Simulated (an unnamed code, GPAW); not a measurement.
# Polarising 1T-HfS2 bilayer, AB with a field along the normal

The dipole of the cell at several fields, atoms fixed. What does the strongest field give, and what length does the slope stand for?

**Method.** GPAW 26.7.0, plane waves (400 eV), PAW setups, PBE, 9×9 mesh, a dipole layer in the vacuum; geometry relaxed without an applied field with the unnamed code. The cell's area is 11.32 Å², and e/ε0 = 180.95 V Å.

The runs, one held back:

```tsv
field (V/Å)	dipole (e Å)
−0.2	−0.1186
−0.1	−0.0593
−0.05	−0.0296
0.05	0.0296
0.1	0.0593
0.2	0.1186
0.3	?
```

**Question.** What is the dipole at 0.3 V/Å?

**Working.** A line through the 6 points has the slope α = 0.593 e Å per V/Å and the intercept p₀ = 0.0000 e Å (r.m.s. residual 2.8e−05). At 0.3 V/Å it gives p = 0.0000 + 0.593 × 0.3 = 0.1779 e Å; the run gives 0.1779 e Å, so the response stays linear to 0.0 % of the induced part. Dividing by ε0 and the area: α/(ε0 A) = 0.593 × 180.95 / 11.32 = 9.48 Å, against 8.83 Å between the outer nuclei. For a gapped layer this length is t(1 − 1/ε), so it fixes ε only once a thickness t is chosen.

**Limits.** This is the electronic response alone; ions that move would add to it in polar layers. No run was spin-polarised, so magnetic states weren't tested. Spin-orbit coupling is left out, which matters for the heavier atoms here.

Wall times in the study that this comes from, which may hold more runs than are used here (HfS2, 6 atoms), all on 2 threads of Intel Xeon 6975P-C (Granite Rapids), shared host:

| program | run | level | k-mesh | cutoff | runs | wall time |
| --- | --- | --- | --- | --- | --- | --- |
| unnamed code | cell relaxation | PBE+D3(BJ) | 9×9×1 | 420 eV | 1 | 87 s |

[Logs are printed without paths, hosts, clocks, repeated set-up lines and the standing remarks that a program may print on its own settings, such as how far it seeks lower states.]
